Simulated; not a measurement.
# NbB2/SiC/NbB2: current against voltage, part 3 of 5

Wanted: I(V) for NbB2/SiC/NbB2. Both electrodes are NbB2 AlB2(0001); the barrier is SiC wurtzite(0001) (whole bilayers). In the first transport cell, after relaxation, the nearest pair of electrode and barrier is B–Si at 3.03 Å, along the normal, too long for a bond, at the lower face and B–Si at 2.92 Å, at a slant, too long for a bond, at the upper one. A gap without bonds adds to the barrier. All share a net of side 3.11 Å, which strains the lower electrode by +0.0 % and the barrier by +0.7 %, against typed lattice constants near PBE's. The first steps treat the bulk electrodes alone.

PBE DFT, plane waves, PAW files (the session's first sound run).

So far. Step 3 (Relaxing the interfaces): The largest force component on a free atom ends at 0.0087 eV/Å. At one or more of this run's solves the program warned of density in the dipole ramp over its bound, where dipole, forces and levels can be off.

## Step 4: Current against voltage

This step: PBE DFT, plane waves, PAW files; current against voltage, self-consistent between two reservoirs.

System of this step: NbB2/SiC/NbB2. The cell holds 58 atoms: 32 B, 14 Nb, 6 C and 6 Si. Its edges and angles: a = 3.110 Å, b = 3.110 Å, c = 78.684 Å, α = 90.0°, β = 90.0°, γ = 120.0°. Regions: left electrode, 23 atoms (16 B and 7 Nb); barrier, 12 atoms (6 C and 6 Si); right electrode, 23 atoms (16 B and 7 Nb). Vacuum lies along c.

Under bias the potential drop changes the barrier, so density and potential are solved anew at each voltage between two reservoirs. The leads must hold the reservoirs as well as the screening charge.

input.yaml

```yaml
crystal:
  lattice:
    - [3.11, 0.0, 0.0]
    - [-1.555, 2.6933390058, 0.0]
    - [0.0, 0.0, 78.6844224485]
  atoms:
    - { symbol: B, position: [0.33333333, 0.66666667, 0.0889629711] }
    - { symbol: B, position: [0.66666667, 0.33333333, 0.0889629711] }
    - { symbol: Nb, position: [0.0, 0.0, 0.1101222658] }
    - { symbol: B, position: [0.33333333, 0.66666667, 0.1312815606] }
    - { symbol: B, position: [0.66666667, 0.33333333, 0.1312815606] }
    - { symbol: Nb, position: [0.0, 0.0, 0.1524408553] }
    - { symbol: B, position: [0.33333333, 0.66666667, 0.17360015] }
    - { symbol: B, position: [0.66666667, 0.33333333, 0.17360015] }
    - { symbol: Nb, position: [0.0, 0.0, 0.1947594448] }
    - { symbol: B, position: [0.33333333, 0.66666667, 0.2159187395] }
    - { symbol: B, position: [0.66666667, 0.33333333, 0.2159187395] }
    - { symbol: Nb, position: [0.0, 0.0, 0.2370780342] }
    - { symbol: B, position: [0.33333333, 0.66666667, 0.258237329] }
    - { symbol: B, position: [0.66666667, 0.33333333, 0.258237329] }
    - { symbol: Nb, position: [0.0, 0.0, 0.2793966237] }
    - { symbol: B, position: [0.33333333, 0.66666667, 0.3005559184] }
    - { symbol: B, position: [0.66666667, 0.33333333, 0.3005559184] }
    - { symbol: Nb, position: [0.0, 0.0, 0.3217152132] }
    - { symbol: B, position: [0.33333333, 0.66666667, 0.3428745079] }
    - { symbol: B, position: [0.66666667, 0.33333333, 0.3428745079] }
    - { symbol: Nb, position: [0.0, 0.0, 0.3640338026] }
    - { symbol: B, position: [0.33333333, 0.66666667, 0.3848646104] }
    - { symbol: B, position: [0.66666667, 0.33333333, 0.3848608464] }
    - { symbol: C, position: [0.0, 0.0, 0.4189452823] }
    - { symbol: Si, position: [0.33333333, 0.66666667, 0.423431476] }
    - { symbol: C, position: [0.33333333, 0.66666667, 0.4489182481] }
    - { symbol: Si, position: [0.0, 0.0, 0.4560035286] }
    - { symbol: C, position: [0.0, 0.0, 0.4807272246] }
    - { symbol: Si, position: [0.33333333, 0.66666667, 0.4882523252] }
    - { symbol: C, position: [0.33333333, 0.66666667, 0.5129823838] }
    - { symbol: Si, position: [0.0, 0.0, 0.5200676643] }
    - { symbol: C, position: [0.0, 0.0, 0.5447913603] }
    - { symbol: Si, position: [0.33333333, 0.66666667, 0.5523164609] }
    - { symbol: C, position: [0.33333333, 0.66666667, 0.5770465195] }
    - { symbol: Si, position: [0.0, 0.0, 0.5849243891] }
    - { symbol: B, position: [0.33333333, 0.66666667, 0.6147769373] }
    - { symbol: B, position: [0.66666667, 0.33333333, 0.6141231315] }
    - { symbol: Nb, position: [0.0, 0.0, 0.6359661974] }
    - { symbol: B, position: [0.33333333, 0.66666667, 0.6571254921] }
    - { symbol: B, position: [0.66666667, 0.33333333, 0.6571254921] }
    - { symbol: Nb, position: [0.0, 0.0, 0.6782847868] }
    - { symbol: B, position: [0.33333333, 0.66666667, 0.6994440816] }
    - { symbol: B, position: [0.66666667, 0.33333333, 0.6994440816] }
    - { symbol: Nb, position: [0.0, 0.0, 0.7206033763] }
    - { symbol: B, position: [0.33333333, 0.66666667, 0.741762671] }
    - { symbol: B, position: [0.66666667, 0.33333333, 0.741762671] }
    - { symbol: Nb, position: [0.0, 0.0, 0.7629219658] }
    - { symbol: B, position: [0.33333333, 0.66666667, 0.7840812605] }
    - { symbol: B, position: [0.66666667, 0.33333333, 0.7840812605] }
    - { symbol: Nb, position: [0.0, 0.0, 0.8052405552] }
    - { symbol: B, position: [0.33333333, 0.66666667, 0.82639985] }
    - { symbol: B, position: [0.66666667, 0.33333333, 0.82639985] }
    - { symbol: Nb, position: [0.0, 0.0, 0.8475591447] }
    - { symbol: B, position: [0.33333333, 0.66666667, 0.8687184394] }
    - { symbol: B, position: [0.66666667, 0.33333333, 0.8687184394] }
    - { symbol: Nb, position: [0.0, 0.0, 0.8898777342] }
    - { symbol: B, position: [0.33333333, 0.66666667, 0.9110370289] }
    - { symbol: B, position: [0.66666667, 0.33333333, 0.9110370289] }
kpoints:
  mp_grid: { grid: [12, 12, 1] }
scf:
  occupations: { method: fermi_dirac, width: 0.1 }
  max_iter: 150
hamiltonian:
  xc: pbe
output:
  current_voltage:
    bias: [0.1, 0.8, 1.0, 1.8]
    kmesh: [18, 18]
    leads: [[9, 12], [46, 49]]
    electrode_ends: [21, 36]
  write_potential: true
  write_density: true
  volumetric_format: npy
  elf: true
```

The run is started by

```sh
dft run input.yaml --threads 4 --pin off --max-ram 16384MiB --backend cpu --events-out ev --progress --plain --runs-dir out
```

Numbers of over 12 decimals in the logs are rounded to 6 here.

Log:

```text
[...]
Crystal: 58 atoms, lattice volume = 659.083 Å³
Basis set: ecut = 420 eV, 12803 PW (Γ)
Bands: 221, of which v1, the nominal top of the filled ones, is band 163 counted from 1 (162 counted from 0)
Symmetry: 6 space group operations
[...]
k-points: 19 of 144 (time reversal used)
[...]
SCF iter   1: F=—  HF=-74068.818427 eV  |F-HF|=—  |Δ(HF+E_count)|=         —  Δρ=6.28e-3  dr2=6.10e1  ethr=1.77e-3  ⟨swp⟩=7.2  Hψ=20870  notcnv=0  defer=128
[...]
SCF iter  10: F=-74068.621907 eV  HF=-74068.621907 eV  |F-HF|=5.07e-8  |Δ(HF+E_count)|=   4.24e-8  Δρ=1.74e-6  dr2=6.56e-8  ethr=3.07e-11  ⟨swp⟩=16.1  Hψ=20559  notcnv=0
SCF 1 converged in 10 iterations: F = -74068.621907 eV  dr2 = 6.56e-8
[...]
bias +0 V, iteration  1: dr2 6.84e-2 eV, mean Fermi level 12.0216 eV
bias +0 V, iteration  2: dr2 2.08e-3 eV, mean Fermi level 12.0242 eV
bias +0 V, iteration  3: dr2 6.55e-4 eV, mean Fermi level 12.0233 eV
bias +0 V, iteration  4: dr2 5.58e-5 eV, mean Fermi level 12.0241 eV
bias +0 V, iteration  5: dr2 7.12e-6 eV, mean Fermi level 12.0239 eV
bias +0 V, iteration  6: dr2 2.16e-6 eV, mean Fermi level 12.0239 eV
bias +0 V, iteration  7: dr2 6.32e-7 eV, mean Fermi level 12.0239 eV
bias +0 V, iteration  8: dr2 1.10e-7 eV, mean Fermi level 12.0239 eV
bias +0 V, iteration  9: dr2 1.70e-8 eV, mean Fermi level 12.0238 eV
bias +0.1 V, iteration  1: dr2 1.61e1 eV, mean Fermi level 12.0221 eV
bias +0.1 V, iteration  2: dr2 1.48e0 eV, mean Fermi level 12.0252 eV
bias +0.1 V, iteration  3: dr2 7.07e-4 eV, mean Fermi level 12.0233 eV
bias +0.1 V, iteration  4: dr2 3.25e-5 eV, mean Fermi level 12.0240 eV
bias +0.1 V, iteration  5: dr2 3.79e-6 eV, mean Fermi level 12.0239 eV
bias +0.1 V, iteration  6: dr2 8.94e-7 eV, mean Fermi level 12.0239 eV
bias +0.1 V, iteration  7: dr2 4.65e-7 eV, mean Fermi level 12.0239 eV
bias +0.1 V, iteration  8: dr2 1.39e-7 eV, mean Fermi level 12.0239 eV
bias +0.1 V, iteration  9: dr2 1.97e-8 eV, mean Fermi level 12.0239 eV
bias +0.8 V, iteration  1: dr2 5.34e2 eV, mean Fermi level 12.0097 eV
bias +0.8 V, iteration  2: dr2 5.95e1 eV, mean Fermi level 12.0382 eV
bias +0.8 V, iteration  3: dr2 1.64e0 eV, mean Fermi level 12.0162 eV
bias +0.8 V, iteration  4: dr2 1.78e-2 eV, mean Fermi level 12.0179 eV
bias +0.8 V, iteration  5: dr2 3.54e-3 eV, mean Fermi level 12.0160 eV
bias +0.8 V, iteration  6: dr2 8.70e-4 eV, mean Fermi level 12.0178 eV
bias +0.8 V, iteration  7: dr2 1.23e-4 eV, mean Fermi level 12.0184 eV
bias +0.8 V, iteration  8: dr2 1.65e-5 eV, mean Fermi level 12.0186 eV
bias +0.8 V, iteration  9: dr2 5.79e-6 eV, mean Fermi level 12.0188 eV
bias +0.8 V, iteration 10: dr2 1.06e-6 eV, mean Fermi level 12.0188 eV
bias +0.8 V, iteration 11: dr2 1.02e-7 eV, mean Fermi level 12.0188 eV
bias +0.8 V, iteration 12: dr2 1.85e-8 eV, mean Fermi level 12.0188 eV
bias +1 V, iteration  1: dr2 6.36e-3 eV, mean Fermi level 12.0189 eV
bias +1 V, iteration  2: dr2 2.52e-3 eV, mean Fermi level 12.0207 eV
bias +1 V, iteration  3: dr2 7.50e-4 eV, mean Fermi level 12.0199 eV
bias +1 V, iteration  4: dr2 1.46e-4 eV, mean Fermi level 12.0198 eV
bias +1 V, iteration  5: dr2 2.03e-5 eV, mean Fermi level 12.0196 eV
bias +1 V, iteration  6: dr2 3.57e-6 eV, mean Fermi level 12.0196 eV
bias +1 V, iteration  7: dr2 9.57e-7 eV, mean Fermi level 12.0196 eV
bias +1 V, iteration  8: dr2 1.91e-7 eV, mean Fermi level 12.0196 eV
bias +1 V, iteration  9: dr2 3.19e-8 eV, mean Fermi level 12.0196 eV
bias +1.8 V, iteration  1: dr2 9.09e-1 eV, mean Fermi level 12.0249 eV
bias +1.8 V, iteration  2: dr2 4.19e-2 eV, mean Fermi level 12.0315 eV
bias +1.8 V, iteration  3: dr2 4.31e-2 eV, mean Fermi level 12.0314 eV
bias +1.8 V, iteration  4: dr2 1.57e-3 eV, mean Fermi level 12.0323 eV
bias +1.8 V, iteration  5: dr2 3.40e-4 eV, mean Fermi level 12.0330 eV
bias +1.8 V, iteration  6: dr2 3.93e-4 eV, mean Fermi level 12.0333 eV
bias +1.8 V, iteration  7: dr2 1.09e-4 eV, mean Fermi level 12.0334 eV
bias +1.8 V, iteration  8: dr2 3.85e-5 eV, mean Fermi level 12.0333 eV
bias +1.8 V, iteration  9: dr2 9.60e-6 eV, mean Fermi level 12.0332 eV
bias +1.8 V, iteration 10: dr2 8.95e-7 eV, mean Fermi level 12.0332 eV
bias +1.8 V, iteration 11: dr2 4.98e-7 eV, mean Fermi level 12.0332 eV
bias +1.8 V, iteration 12: dr2 1.06e-7 eV, mean Fermi level 12.0332 eV
bias +1.8 V, iteration 13: dr2 4.68e-8 eV, mean Fermi level 12.0332 eV
transmission: 219 of 2183 steps passed
transmission: 439 of 2183 steps passed
[...]
transmission: 2368 of 2368 steps passed
WARN: The output density's exchange-correlation potential varies sharply where the density is thin. Do not read a vacuum level from v_tot or v_xc, or from such a field of the output density. On a cell that repeats whose density bears no net charge and no dipole along the vacuum's axis use v_es (v_loc + v_h of the components); under efield.dipole_correction with no amplitude use v_es + v_field, which holds any externa [...]
SCF converged after 10 iterations
Free energy (F): -74068.621907 eV
[...]
Internal energy: -74068.094761 eV  (E = F + TS)
E sigma→0 (E₀):  -74068.358334 eV
Entropy (-TS):   -0.527146 eV (-9.089 meV/atom)
Fermi energy:    12.026069 eV
[...]
--- Band table (eV; the first three rows and the last of 19) ---
  k-point 0: bands = [... 159 lower, 11.1208, 11.2316, 11.4138, 11.4138, 11.5641, 11.5641, 11.5732, 11.5732, ... 54 higher]
  k-point 1: bands = [... 159 lower, 11.3746, 11.3931, 11.4634, 11.4789, 11.6914, 11.6952, 11.7016, 11.7083, ... 54 higher]
  k-point 2: bands = [... 159 lower, 11.4399, 11.4431, 11.5847, 11.5860, 11.8205, 11.8329, 12.0295, 12.0354, ... 54 higher]
  k-point 18: bands = [... 159 lower, 11.9360, 12.3063, 12.3232, 12.3409, 12.3414, 12.4161, 12.9041, 12.9559, ... 54 higher]
--- Current–voltage curve ---
  leads      : [9, 12] from 7.00 to 28.64 and [46, 49] from 50.04 to 71.68 Å, reservoirs outside 20.77 and 57.91
  electrodes : end at 30.28 and 48.32 Å
  density    : 292 bands, filled at a thermal energy of 1.000e-1 eV; current at 300 K
  bias (V)   current (A)   every other point   every other energy   edges, levels   drop (V)   electrons moved   misfit (meV)   iterations
        +0      0.0000e0            0.0000e0             0.0000e0        0.0000e0     +0.000            0.00e0           39.8   9
      +0.1     1.4044e-7           2.9345e-7            1.4439e-7      4.5621e-11     +0.097           1.89e-4           40.0   9
[...]
+1     3.5662e-7           3.2138e-7            3.6628e-7      5.5286e-12     +0.987          -1.70e-3           40.0   9
      +1.8     4.6969e-7           4.7039e-7            4.7103e-7       2.2052e-9     +1.778          -3.18e-3           46.4   13
  At 0 V the conductance is 7.0936e-7 S, 8.4686e12 S/m².
  At 0.1, 0.8, 1, 1.8 V, more electrons lie in bound states, which couple to no lead and are filled by their side, than have moved since 0 V: before a thin film that holds them the field can be low. See output.current_voltage.electrode_ends.
```

The job ended after 53 min (4 threads of Arm Neoverse V1, shared host; peak memory 6.7 GiB; 3.1 h of CPU time).

The column dr2 measures how far the density is from self-consistency, as an energy; F and HF (Harris–Foulkes) agree once it is small.

This step gave:

- free energy: -74068.6219 eV
- Fermi energy: 12.03 eV
- conductance at zero bias: 8.47e12 S/m²

Checks by voltage:

```
bias (V)  current density (ampere/m²)  current on every other mesh point (ampere)  drop across the junction (V)  electrons moved  electrons in bound states  misfit, lower lead (eV)  misfit, upper lead (eV)  iterations
       0                            0                                           0                             0                0                          0                  0.03976                  0.02704           9
     0.1                      1.68e12                                     2.93e-7                       0.09744          1.89e-4                   0.001702                  0.03996                  0.02827           9
     0.8                      3.51e12                                     2.48e-7                         0.789        -0.001004                    0.02158                  0.04027                  0.03591          12
       1                      4.26e12                                     3.21e-7                        0.9871        -0.001695                     0.0414                  0.04003                  0.03874           9
     1.8                      5.61e12                                     4.70e-7                         1.778        -0.003177                     0.1835                  0.03976                  0.04641          13
```

Cell area 8.376 Å^2. Current through one cell against bias:

```
bias (V)  current through one cell (nA)
   0.000                              0
   0.100                            140
   0.800                            294
   1.000                            357
   1.800                            470
```

Bias 0 V. Table of transmission and channels, zone mean by energy, zero at the mean Fermi level:

```
energy (eV)  transmission  channels, left  channels, right
     -0.259        0.0115            1.15             1.15
     -0.233        0.0105            1.16             1.15
     -0.207        0.0117            1.16             1.16
     -0.181       0.00631            1.24             1.20
     -0.155       0.00591            1.29             1.29
     -0.129        0.0138            1.29             1.29
     -0.103        0.0138            1.33             1.33
     -0.078        0.0112            1.29             1.29
     -0.052       0.00800            1.29             1.29
     -0.026        0.0377            1.33             1.33
      0.000       0.00585            1.33             1.33
      0.026       0.00523            1.33             1.33
      0.052       0.00638            1.34             1.34
      0.078        0.0110            1.38             1.38
      0.103       0.00607            1.36             1.38
      0.129       0.00593            1.42             1.38
      0.155       0.00677            1.45             1.45
      0.181       0.00762            1.45             1.45
      0.207        0.0122            1.47             1.44
      0.233       0.00409            1.58             1.58
      0.259       0.00318            1.62             1.62
```

Bias 1.8 V. Table of transmission and channels, zone mean by energy, zero at the mean Fermi level:

```
energy (eV)  transmission  channels, left  channels, right
     -1.112        0.0119           0.231             1.18
     -1.034        0.0132           0.225             1.29
     -1.008       0.00914           0.151             1.29
     -0.905        6.7e-4           0.225             1.29
     -0.801        7.6e-4           0.194             1.38
     -0.698        6.9e-4            0.25             1.45
     -0.595       0.00124           0.435             1.62
     -0.517        0.0135           0.454             1.61
     -0.491       0.00285           0.509             1.69
     -0.388       0.00297           0.491             1.76
     -0.310       0.00363           0.602             1.76
     -0.207       0.00188           0.682             1.92
     -0.103       0.00312           0.719             1.94
      0.000        8.1e-4           0.830             2.00
      0.103        5.9e-4           0.830             1.92
      0.207        6.6e-4           0.923             2.13
      0.233        7.1e-4           0.960             2.13
      0.310        7.7e-4            1.07             2.00
      0.388       0.00111            1.03             1.94
      0.491       0.00129           0.978             1.77
      0.595       0.00311            1.05             1.81
      0.698        0.0159            1.16             1.87
      0.724        0.0182            1.24             1.81
      0.801        0.0171            1.33             1.79
      0.905       0.00188            1.33             1.88
      1.008        7.2e-4            1.38             1.82
      1.112        2.8e-4            1.58             1.71
```

The Hartree potential energy less that at 0 V, planar mean by z:

```
z (Å)  0.1 V (eV)  0.8 V (eV)  1 V (eV)  1.8 V (eV)
    5      0.0424       0.334     0.420       0.772
   10      0.0499       0.394     0.495       0.907
   15      0.0498       0.394     0.495       0.908
   20      0.0494       0.393     0.494       0.906
   25      0.0491       0.393     0.494       0.908
   30      0.0445       0.382     0.482       0.892
   35      0.0319       0.295     0.343       0.477
   40    -0.00328     -0.0243   -0.0421      -0.163
   45     -0.0390      -0.346    -0.433      -0.784
   50     -0.0489      -0.406    -0.507      -0.891
   55     -0.0490      -0.401    -0.501      -0.885
   60     -0.0476      -0.389    -0.485      -0.859
   65     -0.0500      -0.407    -0.506      -0.896
   70     -0.0497      -0.404    -0.503      -0.888
   75     -0.0315      -0.260    -0.322      -0.563
```

ELF in the ca plane at fractional y = 0.667, with atoms of B and Si and C within 0.2 Å of it. It is the smooth field of the valence electrons, not physical close to the nuclei.

Ten even steps from '0' (0.03) to '9' (0.90), each cell a mean:
```
33456774101455443456652243235652233235653234
33456774101344443355652243235652243235653234
52247885235788632467863122247764122246764222
62136753578888621477675322466666312366666321
62012222798337511451036434662036533563026533
62012122798226510441036534661026533562026533
72125643588788621466665322466566322366566422
62247885335788632468873222247764222246774222
```
Columns run along c (16.0 Å, from fractional 0.52 to 0.73 of the cell), rows up along a (3.1 Å). Atoms in or near the plane, at fractional coordinates: Si at (0.55, 0.33), C at (0.58, 0.33), B at (0.61, 0.33), B at (0.66, 0.33), B at (0.70, 0.33).

Valence density in the ca plane at fractional y = 0.667, with atoms of B and Si and C within 0.2 Å of it. It is the smooth field of the valence electrons, not physical close to the nuclei.

Ten even steps from '0' (0.1 e/Å³) to '9' (1.8 e/Å³), each cell a mean:
```
00011100012210000111000011111343111111343111
00011100012210000111000011112343111111343111
00122100012210001221000012211121112211121112
12465200001111124652000123321101123321101123
24898410001001358983000122221001132221000132
35899410000001358983000122221001132221000132
12466300001111125752000123321001123321101123
00123100012210001221000012211121122211121112
```
Columns run along c (16.0 Å, from fractional 0.50 to 0.70 of the cell), rows up along a (3.1 Å). Atoms in or near the plane, at fractional coordinates: C at (0.51, 0.33), Si at (0.55, 0.33), C at (0.58, 0.33), B at (0.61, 0.33), B at (0.66, 0.33), B at (0.70, 0.33).

Electrostatic potential energy in the ca plane at fractional y = 0.667, with atoms of B and Si and C within 0.2 Å of it. With pseudopotentials it is smooth inside the atoms' cores, unlike the true potential.

Ten even steps from '0' (-50 eV) to '9' (16 eV), each cell a mean:
```
66788888866789999999999999998878999999999987
66788888866788999999999999998778999999999987
77888888877889899999998899998889999888999988
88987668998997678999864468976799998644788768
99984016999984027999730037720389997200486104
99983016999983016999730037720289997200476004
98987558999987568999863368865799998533688657
77888888887889899999988889998889999878899988
```
Columns run along c (16.0 Å, from fractional 0.32 to 0.52 of the cell; values clipped at the 3rd and 97th percentile), rows up along a (3.1 Å). Atoms in or near the plane, at fractional coordinates: B at (0.34, 0.33), B at (0.38, 0.33), Si at (0.42, 0.33), C at (0.45, 0.33), Si at (0.49, 0.33), C at (0.51, 0.33).

All 5 points reached self-consistency. On every other mesh point the currents change by up to 109 %. The leads' potential repeats within 46 meV, on the large side, so longer leads could move the currents.

[end of part 3 of 5]

[Logs are printed without paths, hosts, clocks, repeated set-up lines and the standing remarks that a program may print on its own settings, such as how far it seeks lower states.]

[Hosts, paths, dates, database ids (printed as entryN), source tags and the programs' standing remarks are cut or masked in the printed files.]
